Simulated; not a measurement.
# A GaAs/AlAs heterostructure: alignment and tunnelling, part 2 of 5

Is the second crystal in GaAs/AlAs a barrier for electrons, for holes, or both? The lead is GaAs zinc blende(001) and the layer set into it AlAs zinc blende(001), on a common net of side 4.052 Å (-0.3 % and +0.0 % against typed lattice constants near PBE's). Layer spacings come from each crystal relaxed along the normal on that net, and the joins take bond lengths estimated from both crystals. The first steps treat the bulk crystals alone. PBEsol has lattice constants of its own, so the true strain differs. A measured valence offset exists (0.57 eV, GaAs higher) and is compared at the end.

PBEsol DFT, plane waves, PAW files (the session's first sound run).

So far. Step 3 (Band edges, strain -0.0034, crystal GaAs zinc …): The searched edges give 0.236 eV, as on the mesh.

### 4. Relaxing along the normal, strain 0.0001, crystal AlAs zinc blende(001)

System of this step: AlAs. The structure is cubic, space group F-43m (No. 216). The conventional cell has a = 5.730 Å, b = 5.730 Å, c = 5.730 Å, α = 90.00°, β = 90.00°, γ = 90.00°. Al has 4 As at 2.48 Å nearest. As has 4 Al at 2.48 Å nearest. Farther neighbours are not listed.

The crystal is held to the common net and relaxed along the normal.

Contents of input.yaml:

```yaml
crystal:
  lattice:
    - [4.052, 0.0, 0.0]
    - [0.0, 4.052, 0.0]
    - [0.0, 0.0, 5.7297246517]
  atoms:
    - { symbol: Al, position: [0.0, 0.0, 0.0] }
    - { symbol: As, position: [0.5, 0.0, 0.25] }
    - { symbol: Al, position: [0.5, 0.5, 0.5] }
    - { symbol: As, position: [0.0, 0.5, 0.75] }
kpoints:
  mp_grid: { grid: [6, 6, 4] }
scf:
  occupations: { method: fixed }
  max_iter: 120
hamiltonian:
  xc: pbesol
output: {}
relax:
  f_tol: 0.01
  max_steps: 40
  cell: { fix: [a, b, angles] }
```

The run is started by

```
$ dft run input.yaml --threads 4 --pin off --max-ram 16384MiB --backend cpu --events-out ev --progress --plain --runs-dir out
```

Numbers of over 12 decimals in the logs are rounded to 6 here.

The log of the run:

```text
[...]
Crystal: 4 atoms, lattice volume = 94.075 Å³
Basis set: ecut = 420 eV, 1875 PW (Γ), exchange–correlation on 60×60×80 points (8 copies of the dense FFT grid, shifted against one another)
Bands: 22, of which v1, the nominal top of the filled ones, is band 18 counted from 1 (17 counted from 0)
Symmetry: 16 space group operations
[...]
k-points: 30 of 144 (time reversal used)
[...]
SCF iter   1: F=—  HF=-10676.865572 eV  |F-HF|=—  |Δ(HF+E_count)|=         —  Δρ=2.76e-3  dr2=1.31e-2  ethr=1.77e-3  ⟨swp⟩=4.9  Hψ=2682  notcnv=0  defer=54
[...]
SCF iter   6: F=-10676.861642 eV  HF=-10676.861642 eV  |F-HF|=5.82e-8  |Δ(HF+E_count)|=   1.40e-7  Δρ=6.67e-6  dr2=3.04e-8  ethr=2.78e-10  ⟨swp⟩=4.7  Hψ=2442  notcnv=0
SCF 1 converged in 6 iterations: F = -10676.861642 eV  dr2 = 3.04e-8
[...]
relax step   1: F+E_penalty+E_count = -10676.86164217 eV  Δ(F+E_penalty+E_count) = +0.000e0 eV  max|allowed force component| = 7.373e-17 eV/Å  Δτ_max = 0.0000 Å  P = -1.981 GPa  Ω = 94.075 Å³  fix = [a, b, alpha, beta, gamma]  reactions: a -1.942, b -1.942 GPa  (6 SCF iters, dr2 threshold 1.00e-7 eV, accepted)
Crystal: 4 atoms, lattice volume = 92.258 Å³
Basis set: ecut = 420 eV, 1835 PW (Γ), exchange–correlation on 60×60×80 points (8 copies of the dense FFT grid, shifted against one another)
[...]
SCF iter   5: F=-10676.874186 eV  HF=-10676.874186 eV  |F-HF|=4.61e-8  |Δ(HF+E_count)|=   3.22e-6  Δρ=1.04e-5  dr2=1.00e-7  ethr=1.11e-9  ⟨swp⟩=3.0  Hψ=2589  notcnv=0
SCF 2 converged in 5 iterations: F = -10676.874186 eV  dr2 = 1.00e-7
relax step   2: F+E_penalty+E_count = -10676.87418592 eV  Δ(F+E_penalty+E_count) = -1.254e-2 eV  max|allowed force component| = 4.445e-17 eV/Å  Δτ_max = 0.0000 Å  P = -0.691 GPa  Ω = 92.258 Å³  energy of the carried Pulay correction = +2.960e-4 eV  fix = [a, b, alpha, beta, gamma]  reactions: a -0.990, b -0.990 GPa  (5 SCF iters, dr2 threshold 4.00e-7 eV, accepted)
Crystal: 4 atoms, lattice volume = 92.171 Å³
[...]
SCF iter   4: F=-10676.874225 eV  HF=-10676.874225 eV  |F-HF|=5.62e-9  |Δ(HF+E_count)|=   1.87e-8  Δρ=2.22e-6  dr2=5.66e-9  ethr=6.06e-11  ⟨swp⟩=4.0  Hψ=2281  notcnv=0
SCF 3 converged in 4 iterations: F = -10676.874225 eV  dr2 = 5.66e-9
relax step   3: F+E_penalty+E_count = -10676.87422510 eV  Δ(F+E_penalty+E_count) = -3.918e-5 eV  max|allowed force component| = 7.177e-17 eV/Å  Δτ_max = 0.0000 Å  P = -0.627 GPa  Ω = 92.171 Å³  energy of the carried Pulay correction = +3.102e-4 eV  fix = [a, b, alpha, beta, gamma]  reactions: a -0.942, b -0.942 GPa  (4 SCF iters, dr2 threshold 2.18e-8 eV, accepted)
[...]
SCF iter   5: F=-10676.873975 eV  HF=-10676.873975 eV  |F-HF|=0.00e0  |Δ(HF+E_count)|=  9.28e-11  Δρ=9.73e-8  dr2=8.74e-12  ethr=1.00e-12  ⟨swp⟩=4.0  Hψ=2106  notcnv=0
SCF 4 converged in 5 iterations: F = -10676.873975 eV  dr2 = 8.74e-12
relax step   4: F+E_penalty+E_count = -10676.87397543 eV  Δ(F+E_penalty+E_count) = +2.497e-4 eV  max|allowed force component| = 5.811e-17 eV/Å  Δτ_max = 0.0000 Å  P = -0.632 GPa  Ω = 92.171 Å³  fix = [a, b, alpha, beta, gamma]  reactions: a -0.944, b -0.944 GPa  stress off target by 7.12e-3 GPa on what of the cell is left free  SCF on the basis re-selected at this cell (its energy is not comparable with the rows above)  (5 SCF iters)
[...]
SCF converged after 5 iterations
Free energy (F): -10676.873975 eV
[...]
Internal energy: -10676.873975 eV  (E = F + TS)
E sigma→0 (E₀):  -10676.873975 eV
Fermi energy:    6.163654 eV
[...]
--- Stress (GPa, compression-positive) ---
       -0.943823       0.000000       0.000000
        0.000000      -0.943823       0.000000
        0.000000       0.000000      -0.007118
  P = ⅓ Tr σ = -0.6316 GPa (-6.316 kbar)
--- Relaxed structure (3 steps of the walk, 3 accepted, 1 SCFs on fresh bases) ---
[...]
cell:  # Å, volume = 92.1714 Å³
    - [4.052, 0, 0]
    - [0, 4.052, 0]
    - [0, 0, 5.613806]
  atoms:
    - { symbol: Al, position: [0, 0, 0] }
    - { symbol: As, position: [0.500000, 0, 0.250000] }
    - { symbol: Al, position: [0.500000, 0.500000, 0.500000] }
    - { symbol: As, position: [0, 0.500000, 0.75] }
```

Elapsed: 5 s, on 4 threads of Arm Neoverse V1, shared host; peak memory 0.37 GiB.

Step by step:

```
step  energy less that of the first step (eV)  largest force component (eV/Å)  pressure (GPa)  volume (Å³)
   1                                   0.0000                          0.0000           -1.98        94.07
   2                                  -0.0125                          0.0000           -0.69        92.26
   3                                  -0.0126                          0.0000           -0.63        92.17
  4*                                  -0.0123                          0.0000           -0.63        92.17
```

Relaxation steps marked * repeat the geometry before them on a plane-wave basis chosen anew for their cell, so energy and pressure can jump there.

The run keeps the 16 symmetry operations that it works with, so distortions that break them were not tested.

```
     cell as run  before  after  change
           a (Å)   4.052  4.052  +0.0 %
           b (Å)   4.052  4.052  +0.0 %
           c (Å)   5.730  5.614  -2.0 %
volume (Å³/atom)   23.52  23.04  -2.0 %
```

The relaxed structure:

```xyz
4
Lattice="4.0520 0.0000 0.0000 0.0000 4.0520 0.0000 0.0000 0.0000 5.6138" Properties=species:S:1:pos:R:3 pbc="T T T"
Al    0.0000    0.0000    0.0000
As    2.0260    0.0000    1.4035
Al    2.0260    2.0260    2.8069
As    0.0000    2.0260    4.2104
```

Numbers from this step:

```yaml
free_energy: -10676.8740 eV
fermi_energy: 6.164 eV
pressure: -0.6316 GPa
```

The cell shrank by 2.0 % in volume.

### 5. Band edges, strain 0.0001, crystal AlAs zinc blende(001)

The band edges of the next crystal.

input.yaml, as its differences from that of step 4:

```diff
@@ -4,3 +4,3 @@
     - [0.0, 4.052, 0.0]
-    - [0.0, 0.0, 5.7297246517]
+    - [0.0, 0.0, 5.6138062678]
   atoms:
@@ -12,2 +12,3 @@
   mp_grid: { grid: [6, 6, 4] }
+  band_path: { path: [VBM, CBM], npoints: 24 }
 scf:
@@ -17,6 +18,7 @@
   xc: pbesol
-output: {}
-relax:
-  f_tol: 0.01
-  max_steps: 40
-  cell: { fix: [a, b, angles] }
+output:
+  eigenvalues: true
+checkpoint:
+  write: AlAs.run
+  compress: false
+  write_wavefunctions: false
```

The log of the run:

```text
[...]
Crystal: 4 atoms, lattice volume = 92.171 Å³
Basis set: ecut = 420 eV, 1835 PW (Γ)
Bands: 22, of which v1, the nominal top of the filled ones, is band 18 counted from 1 (17 counted from 0)
Symmetry: 16 space group operations
[...]
k-points: 30 of 144 (time reversal used)
[...]
SCF iter   1: F=—  HF=-10676.877650 eV  |F-HF|=—  |Δ(HF+E_count)|=         —  Δρ=2.71e-3  dr2=1.21e-2  ethr=1.77e-3  ⟨swp⟩=4.9  Hψ=2688  notcnv=0  defer=55
[...]
SCF iter   6: F=-10676.873934 eV  HF=-10676.873934 eV  |F-HF|=5.28e-8  |Δ(HF+E_count)|=   9.85e-8  Δρ=6.49e-6  dr2=2.74e-8  ethr=2.78e-10  ⟨swp⟩=5.0  Hψ=2727  notcnv=0
SCF 1 converged in 6 iterations: F = -10676.873934 eV  dr2 = 2.74e-8
[...]
SCF converged after 6 iterations
Free energy (F): -10676.873934 eV
[...]
Internal energy: -10676.873934 eV  (E = F + TS)
E sigma→0 (E₀):  -10676.873934 eV
Fermi energy:    6.163667 eV
[...]
--- Band table (eV; the first three rows and the last of 30) ---
  k-point 0: bands = [... 14 lower, 3.8665, 6.0680, 6.0680, 6.1637, 7.3938, 7.9339, 8.1993, 10.3256]
  k-point 1: bands = [... 14 lower, 4.0865, 4.7400, 5.5636, 5.5636, 7.7221, 8.6281, 9.4006, 9.6485]
  k-point 2: bands = [... 14 lower, 4.7092, 4.7092, 4.7092, 4.7092, 8.5506, 8.5506, 9.7660, 9.7660]
  k-point 29: bands = [... 14 lower, 2.9499, 2.9499, 3.3024, 3.3024, 10.4605, 10.4605, 11.7891, 11.7891]
```

It took 6.2 s on 4 threads; peak memory 0.34 GiB.

This step gave:

```yaml
free_energy: -10676.8739 eV
gap_on_the_k_mesh: 1.230 eV
gap_on_path: 1.230 eV, by band count; negative where bands overlap
```

Levels at VBM (eV): -5.35, -2.30, -2.30, -0.10, -0.10, 0.00, 1.23, 1.77, 2.04, 4.16.

The searched edges give 1.23 eV, as on the mesh.

### 6. T(E) of the stack, stack GaAs 12 / AlAs 2, barrier thickness 2.79 Å

This step: PBEsol DFT, plane waves, PAW files; ballistic transmission by layer matching, the first crystal as both leads.

System of this step: GaAs (12) / AlAs (2). The cell holds 14 atoms: 7 As, 6 Ga and 1 Al. Its edges and angles: a = 4.052 Å, b = 4.052 Å, c = 19.771 Å, α = 84.1°, β = 84.1°, γ = 90.0°. Regions: 0: GaAs, 12 atoms (6 As and 6 Ga); 1: AlAs, 2 atoms (1 As and 1 Al). The structure's axis is c.

The layer is set into the first crystal, whose middle serves as both leads. T(E) is solved over a window about the lead's gap, at the wavevectors (0, 0).

Contents of input.yaml:

```yaml
crystal:
  lattice:
    - [4.052, 0.0, 0.0]
    - [0.0, 4.052, 0.0]
    - [2.026, 2.026, 19.562188289]
  atoms:
    - { symbol: As, position: [0.5, 0.0, 0.0] }
    - { symbol: Ga, position: [0.4643118566, 0.4643118566, 0.0713762868] }
    - { symbol: As, position: [-0.0713762868, 0.4286237132, 0.1427525736] }
    - { symbol: Ga, position: [-0.1070644302, -0.1070644302, 0.2141288604] }
    - { symbol: As, position: [0.3572474264, -0.1427525736, 0.2855051472] }
    - { symbol: Ga, position: [0.321559283, 0.321559283, 0.356881434] }
    - { symbol: As, position: [-0.2141288604, 0.2858711396, 0.4282577208] }
    - { symbol: Ga, position: [-0.2498170038, -0.2498170038, 0.4996340076] }
    - { symbol: As, position: [0.2144948528, -0.2855051472, 0.5710102944] }
    - { symbol: Ga, position: [0.1788067094, 0.1788067094, 0.6423865812] }
    - { symbol: As, position: [-0.356881434, 0.143118566, 0.713762868] }
    - { symbol: Ga, position: [-0.3925695774, -0.3925695774, 0.7851391548] }
    - { symbol: As, position: [0.0714261619, -0.4285738381, 0.8571476763] }
    - { symbol: Al, position: [0.0355546237, 0.0355546237, 0.9288907526] }
kpoints:
  mp_grid: { grid: [6, 6, 1] }
scf:
  occupations: { method: fermi_dirac, width: 0.02585 }
  max_iter: 120
hamiltonian:
  xc: pbesol
output:
  eigenvalues: true
  transmission:
    leads: [[5, 7]]
    kpoints: [[0.0, 0.0]]
    e_range: [-1.62, 2.08]
    de: 0.05
  write_potential: true
  write_density: true
  volumetric_format: npy
```

The log of the run:

```text
Warning: crystal.symmetry: narrowed to the stabiliser of the k-point mesh — unitary ops 4 → 1; excluded 3 operations that carry a point of the 6×6×1 mesh (shift [0, 0, 0]) off the mesh (the run samples exactly the mesh kpoints.mp_grid names, as under crystal.symmetry.detect: false, and its converged state has the mesh's symmetry, not the crystal's; ε∞, the Born charges and the force constants of a linear response (`dielectric:` by the response, `phonons.method: dfpt`) are averaged over those of the crystal's operations that the state keeps within a tolerance, where `mesh_tensors`, `unaveraged_element` or `gamma_mean_max_change_ev_ang2` stands beside them; [rest of the remark cut]
[...]
Crystal: 14 atoms, lattice volume = 321.186 Å³
Basis set: ecut = 420 eV, 6285 PW (Γ)
Bands: 112, of which v1, the nominal top of the filled ones, is band 93 counted from 1 (92 counted from 0)
Symmetry: 1 space group operations
k-points: 20 of 36 (time reversal used)
[...]
SCF iter   1: F=—  HF=-56679.517019 eV  |F-HF|=—  |Δ(HF+E_count)|=         —  Δρ=3.11e-3  dr2=5.26e-2  ethr=1.77e-3  ⟨swp⟩=6.0  Hψ=7956  notcnv=0  defer=11
[...]
SCF iter   8: F=-56679.494713 eV  HF=-56679.494713 eV  |F-HF|=5.15e-8  |Δ(HF+E_count)|=   9.32e-7  Δρ=4.58e-6  dr2=5.23e-8  ethr=5.38e-11  ⟨swp⟩=7.2  Hψ=8929  notcnv=0
SCF 1 converged in 8 iterations: F = -56679.494713 eV  dr2 = 5.23e-8
[...]
transmission: 4 of 25 steps passed
transmission: 12 of 25 steps passed
transmission: 20 of 25 steps passed
transmission: 25 of 25 steps passed
SCF converged after 8 iterations
Free energy (F): -56679.494713 eV
[...]
Internal energy: -56679.494708 eV  (E = F + TS)
E sigma→0 (E₀):  -56679.494710 eV
Entropy (-TS):   -0.000006 eV (-0.000 meV/atom)
Fermi energy:    7.895875 eV
[...]
--- Band table (eV; the first three rows and the last of 20) ---
  k-point 0: bands = [... 89 lower, 6.8180, 7.5628, 7.5630, 7.6768, 8.1143, 8.7834, 8.9035, 9.1923, ... 15 higher]
  k-point 1: bands = [... 89 lower, 6.9034, 7.0407, 7.1389, 7.4380, 9.1808, 9.2992, 9.3795, 9.4699, ... 15 higher]
  k-point 2: bands = [... 89 lower, 6.6372, 6.8148, 6.8195, 7.0208, 8.8048, 9.1390, 9.4153, 9.6944, ... 15 higher]
  k-point 19: bands = [... 89 lower, 4.9079, 4.9260, 5.0833, 5.0969, 9.0168, 9.2862, 9.3542, 9.5044, ... 15 higher]
--- Transmission ---
  basis      : 145 plane waves across, 25 finite elements along
  points     : 1, as listed
  energies   : 75 from -1.620000 to 2.080000 eV about the Fermi level, 0.050000 eV apart; the leads are filled to 0.000000 eV, and channels, transmission and decay are at -0.020000 eV
  crystal 0  : As1Ga1, at the sites [5, 7], period 2.7926 Å, over 16.76 Å; its Hamiltonian steps by up to 0.4 meV
    offset         : up to 0.0000 Å between an atom of the period and one for which it stands
    channels       : 0.000000e0 a spin
    conductance    : none, the energies end too early or step too widely for 300 K: set another output.transmission.e_range or a lower de, or, where they end at an eighth of basis.ecutwfc, a higher one
    slowest decay  : 0.0149 /Å at (0.0000, 0.0000)
  junction   : crystal 0 to crystal 0, 10.47 to 27.24 Å
    transmission   : 0.000000e0 a spin
[...]
```

The job ended after 35 s (4 threads; peak memory 1.3 GiB).

This step gave:

```yaml
free_energy: -56679.4947 eV
fermi_energy: 7.896 eV
potential_step_in_the_lower_lead: 0.4 meV
slowest_decay_in_the_lead_at_its_filling_level: 0.0149 Å⁻¹
```

One spin. Table of transmission, mean over the listed wavevectors by energy, zero at the Fermi level:

energy (eV), transmission, mean over the listed wavevectors and a bar:
```
   -1.620       2.83 ##############################
   -1.420       2.83 ##############################
   -1.220       2.82 ##############################
   -1.020       2.80 ##############################
   -0.820       2.77 #############################
   -0.620       2.70 #############################
   -0.420       2.46 ##########################
   -0.220       0.92 ##########
   -0.020       0.00 
    0.180       0.88 #########
    0.380       0.92 ##########
    0.580       0.93 ##########
    0.630       0.93 ##########
    0.780       0.92 ##########
    0.980       1.17 ############
    1.180       1.80 ###################
    1.380       2.37 #########################
    1.580       2.45 ##########################
    1.730       2.47 ##########################
    1.780       2.46 ##########################
    1.980       2.37 #########################
```

Lower lead, k parallel (0, 0); values up to 1.5 1/Å, a degenerate pair printed once or twice; energies at which all values exceed this have no row. Table of Im kz of the slowest decaying states by energy, zero at the Fermi level:

```
energy (eV)  decay 1 (Å⁻¹)  decay 2 (Å⁻¹)  decay 3 (Å⁻¹)  decay 4 (Å⁻¹)
      -1.62          0.768              -              -              -
      -1.47          0.746           1.49           1.49              -
      -1.32          0.722           1.48              -              -
      -1.17          0.698           1.47              -              -
      -1.02          0.674           1.46              -              -
      -0.87          0.648           1.45              -              -
      -0.72          0.621           1.44              -              -
      -0.57          0.593           1.43              -              -
      -0.42          0.564           1.42              -              -
      -0.27         0.0247         0.0248          0.534           1.41
      -0.12          0.008          0.117          0.117          0.501
      -0.02         0.0149          0.146          0.146          0.478
       0.03         0.0135          0.159          0.159          0.466
       0.18          0.188          0.428           1.37              -
       0.28          0.203          0.203          0.400           1.36
       0.43          0.221          0.221          0.355           1.35
       0.58          0.236          0.236          0.303           1.34
       0.73          0.239          0.247           1.33           1.33
       0.88          0.148          0.256           1.32              -
       1.03          0.263           1.31              -              -
       1.18         0.0289          0.267           1.29              -
       1.33          0.269           1.28              -              -
       1.48          0.270           1.27              -              -
       1.63          0.269           1.26              -              -
       1.78          0.267           1.25              -              -
       1.93          0.263           1.23              -              -
       2.08          0.257           1.22              -              -
```

Lower lead, k parallel (0, 0). The Re kz of states that move upwards by energy, zero at the Fermi level:

```
energy (eV)  channel 1 (Å⁻¹)  channel 2 (Å⁻¹)  channel 3 (Å⁻¹)
      -1.62           -0.461           -0.461           -0.204
      -1.47           -0.421           -0.421           -0.184
      -1.37           -0.395           -0.395           -0.172
      -1.22           -0.356           -0.356           -0.152
      -1.12           -0.330           -0.330           -0.139
      -0.97           -0.290           -0.290           -0.120
      -0.87           -0.263           -0.263           -0.107
      -0.72           -0.221           -0.221          -0.0876
      -0.62           -0.191           -0.191          -0.0746
      -0.47           -0.139           -0.139          -0.0550
      -0.32          -0.0639          -0.0639          -0.0349
      -0.22          -0.0204                -                -
      -0.07                -                -                -
      -0.02                -                -                -
       0.03                -                -                -
       0.18           0.0206                -                -
       0.28           0.0352                -                -
       0.43           0.0554                -                -
       0.53           0.0686                -                -
       0.68           0.0882                -                -
       0.78            0.101                -                -
       0.93            0.121                -                -
       1.08           -0.782            0.141                -
       1.18           -0.718            0.154                -
       1.33            -1.03           -0.646            0.175
       1.43           -0.992           -0.605            0.189
       1.58           -0.940           -0.551            0.210
       1.68           -0.909           -0.517            0.225
       1.83           -0.867           -0.469            0.249
       1.93           -0.840           -0.438            0.266
       2.08           -0.802           -0.387            0.299
```

At the listed wavevectors the lead's channels close after -0.17 eV and open again at +0.13 eV (grid energies). At +0.33 eV, 0.2 eV over the upper of these grid energies, the mean transmission is 0.92, and at -0.37 eV it is 2.3. In the worse lead the potential repeats within 0.4 meV, which the program lets pass.

(Continued in part 3 of 5.)

[Logs are printed without paths, hosts, clocks, repeated set-up lines and the standing remarks that a program may print on its own settings, such as how far it seeks lower states.]

[Hosts, paths, dates, database ids (printed as entryN), source tags and the programs' standing remarks are cut or masked in the printed files.]
